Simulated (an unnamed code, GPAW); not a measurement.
# The basis that the transmission of a Zr chain with one Ti atom in line needs, part 3 of 3

Wanted: the zero-bias transmission of a Zr chain with one Ti atom in line on a ladder of levels, with run times.

GPAW 26.7.0 and the unnamed code; unnamed-code plane waves; Landauer transmission by layers, zero bias (the session's first sound run).

So far, transmission at the Fermi level (one spin): step 2 (plane waves, PBE) 4.93; step 3 (double-zeta polarised basis, PBE, GPAW) 3.90; step 4 (single-zeta polarised basis, PBE, GPAW) 3.86; step 5 (minimal basis, PBE, GPAW) 3.83; step 6 (RPBE in the dzp basis: xc = "RPBE") 3.89.

### Step 9. K-points along the lead 40: lead_nz = 40 (continued)

Level of this step: GPAW LCAO, PAW setups; Landauer transmission from Green's functions with principal layers (ASE), zero bias (GPAW).

Transmission of the three most open eigenchannels against energy, zero at the Fermi level:

```tsv
energy (eV)	channel 1	channel 2	channel 3
-2.00	0.998	5.6e-8	1.1e-11
-1.90	0.998	5.5e-8	1.0e-11
-1.80	0.998	5.4e-8	8.3e-12
-1.70	0.998	5.2e-8	0
-1.55	0.998	0.578	0.578
-1.45	0.998	0.913	0.913
-1.35	0.998	0.935	0.935
-1.25	0.998	0.946	0.946
-1.15	0.998	0.954	0.954
-1.05	0.998	0.959	0.959
-0.90	0.998	0.993	0.961
-0.80	0.998	0.994	0.961
-0.70	0.998	0.995	0.960
-0.60	0.997	0.996	0.960
-0.50	0.997	0.996	0.961
-0.40	0.997	0.996	0.962
-0.25	0.998	0.996	0.962
-0.15	0.998	0.996	0.961
-0.05	0.998	0.996	0.958
0.00	0.998	0.996	0.955
0.05	0.999	0.996	0.977
0.15	0.999	0.996	0.993
0.25	0.999	0.996	0.994
0.40	0.999	0.996	0.991
0.50	0.999	0.996	0.985
0.60	0.999	0.996	0.969
0.70	0.999	0.997	0.945
0.80	0.999	0.997	0.927
0.90	0.999	0.997	0.923
1.05	0.999	0.996	0.937
1.15	0.999	0.996	0.946
1.25	0.999	0.995	0.948
1.35	0.999	0.994	0.940
1.45	0.999	0.992	0.923
1.55	0.999	0.990	0.896
1.70	0.999	0.986	0.786
1.80	0.999	0.983	0.527
1.90	0.999	0.977	3.4e-8
2.00	0.999	0.969	3.3e-8
```

The conductance equals that of the dzp run to 0.2 %.

### Step 10. SCF mesh 1×1×1

The SCF mesh sets the Fermi level of the repeated cell.

The input, run.py:

```python
import json
import numpy as np
from ase import Atoms
from ase.transport.calculators import TransportCalculator
from gpaw import GPAW, FermiDirac
from gpaw.lcao.tools import get_lcao_hamiltonian
from scipy.linalg import eigh

# The junction with lead layers at both ends, along the third cell vector
device = Atoms(
    ['Zr', 'Zr', 'Zr', 'Zr', 'Zr', 'Zr', 'Ti', 'Zr', 'Zr', 'Zr', 'Zr', 'Zr', 'Zr'],
    positions=[
        [4.50000, 4.50000, 1.30000],
        [4.50000, 4.50000, 3.90000],
        [4.50000, 4.50000, 6.50000],
        [4.50000, 4.50000, 9.10000],
        [4.50000, 4.50000, 11.70000],
        [4.50000, 4.50000, 14.30000],
        [4.50000, 4.50000, 16.73110],
        [4.50000, 4.50000, 19.16220],
        [4.50000, 4.50000, 21.76220],
        [4.50000, 4.50000, 24.36220],
        [4.50000, 4.50000, 26.96220],
        [4.50000, 4.50000, 29.56220],
        [4.50000, 4.50000, 32.16220]],
    cell=[[9.0, 0.0, 0.0], [0.0, 9.0, 0.0], [0.0, 0.0, 33.4622]],
    pbc=True)

# One principal layer of the lead: the first 4 atoms of the device
lead = Atoms(
    ['Zr', 'Zr', 'Zr', 'Zr'],
    positions=[
        [4.50000, 4.50000, 1.30000],
        [4.50000, 4.50000, 3.90000],
        [4.50000, 4.50000, 6.50000],
        [4.50000, 4.50000, 9.10000]],
    cell=[[9.0, 0.0, 0.0], [0.0, 9.0, 0.0], [0.0, 0.0, 10.4]],
    pbc=True)

settings = dict(mode='lcao', basis='dzp', xc='PBE', h=0.2,
                occupations=FermiDirac(0.1), maxiter=250,
                mixer=dict(beta=0.1, nmaxold=8, weight=100.0),
                convergence=dict(density=0.0001))
energies = np.arange(-2, 2 + 1e-9, 0.05)
eta = 0.0001
n1, n2 = 1, 1
# k and -k transmit alike, so half of the mesh across the current serves
mesh = [(i, j) for i in range(n1) for j in range(n2) if (i, j) <= (-i % n1, -j % n2)]
weights = np.array([1 if (i, j) == (-i % n1, -j % n2) else 2 for i, j in mesh]) / (n1 * n2)

# [... helper functions left out ...]
fermi_lead = ground_state(lead, (1, 1, 11), 'lead.txt')
fermi_device = ground_state(device, (1, 1, 1), 'device.txt')
# [... loop over the mesh left out, but for ...]
        # Shift the lead onto the potential of the device's first layer
        shift = ((H[:, 0, 0] - H0[:, 0, 0]) / S0[0, 0]).real.mean()
# [...]
kT = 8.617333e-5 * 500
bias = [0.1, 0.2, 0.5, 1.0, 1.5, 2.0]
# [... integrals and printing left out ...]
```

Command:

```
> OMP_NUM_THREADS=1 OPENBLAS_NUM_THREADS=2 python run.py
```

Output:

```text
basis functions: device 377, principal layer 116
Fermi level: lead -1.7892 eV, device -1.7096 eV; lead shifted by 0.0502 eV
largest coupling past the next layer 1.05e-05 eV, largest misfit of the first layer 0.124 eV
  E-E_F (eV)   T (one spin)  [channel counts left out]
    -2.000    9.8504e-01
    -1.950    9.8563e-01
    -1.900    9.8804e-01
    -1.850    9.9139e-01
    -1.800    9.9468e-01
    -1.750    9.9714e-01
    -1.700    9.9841e-01
    -1.650    9.9850e-01
    -1.600    9.9791e-01
    -1.550    9.9718e-01
    -1.500    2.4721e+00
    -1.450    2.4994e+00
    -1.400    2.7390e+00
    -1.350    2.8851e+00
    -1.300    2.9381e+00
    -1.250    2.9471e+00
[...]
1.650    3.4508e+00
     1.700    3.4485e+00
     1.750    3.6551e+00
     1.800    3.0661e+00
     1.850    2.0084e+00
     1.900    1.9614e+00
     1.950    1.9567e+00
     2.000    1.9513e+00
conductance at 500 K: 4.1356 G0 a cell; thermopower -15.06 uV/K
current from the zero-bias T(E) at 0.1 V: 32.292 uA
current from the zero-bias T(E) at 0.2 V: 65.871 uA
current from the zero-bias T(E) at 0.5 V: 174.73 uA
current from the zero-bias T(E) at 1.0 V: 361.28 uA
current from the zero-bias T(E) at 1.5 V: 543.88 uA
current from the zero-bias T(E) at 2.0 V: 710.65 uA
```

The run finished with changed settings (scf_mesh = [1, 1, 1]); it serves as a test.

The two runs compared:

```tsv
quantity	this run	sound run	difference
conductance (G₀)	4.1356	4.5957	-0.460
largest misfit of the first principal layer (eV)	0.12426	0.015922	0.108
shift that aligns the lead (eV)	0.050246	-0.0026772	0.0529
transmission at the Fermi level (one spin)	3.8780	3.9049	-0.0269
```

One result that differs is the largest misfit of the first principal layer, 0.124 eV against 0.0159 eV.

### Step 11. What came out

| Property | Result |
| --- | --- |
| conductance | 4.60 G₀ |
| transmission at the Fermi level, mean of the spins | 3.90 |

In words: In the dzp basis the junction conducts 4.60 G₀ at 500 K, with T = 3.90 a spin at the Fermi level; the szp basis reaches that conductance within 10 %. The conductance differs from T at the Fermi level because it averages T(E) over the thermal window, about 0.15 eV wide, in which T changes. Plane waves (PBE) give T = 4.93 there. At the Fermi level the three most open eigenchannels pass 1.00, 1.00 and 0.96. Measured against the first run (pw-pbe), the nearest curve is that of dzp (r.m.s. 0.35) and the farthest that of sz (0.58). The geometry was built from estimated bond lengths and not relaxed, so the numbers describe this model structure. The run had no spin polarisation, so a magnetic state, which chains and small molecules with open shells often have, wasn't tested. An evenly spaced straight chain is an idealisation: free chains tend to dimerise, zigzag or, where a band edge lies near the Fermi level, turn magnetic. The currents use the zero-bias T(E) throughout, which holds only while the bias is small against the distance to the nearest feature. Within about eight thermal energies of the Fermi level ln T(E) bends sharply from one computed energy to the next, or the lead's channel count changes, so the thermal averages, above all the thermopower, rest on an interpolation that may be rough.

[Logs are printed without paths, hosts, clocks, repeated set-up lines and the standing remarks that a program may print on its own settings, such as how far it seeks lower states.]

[Hosts, paths, dates, database ids (printed as entryN), source tags and the programs' standing remarks are cut or masked in the printed files.]
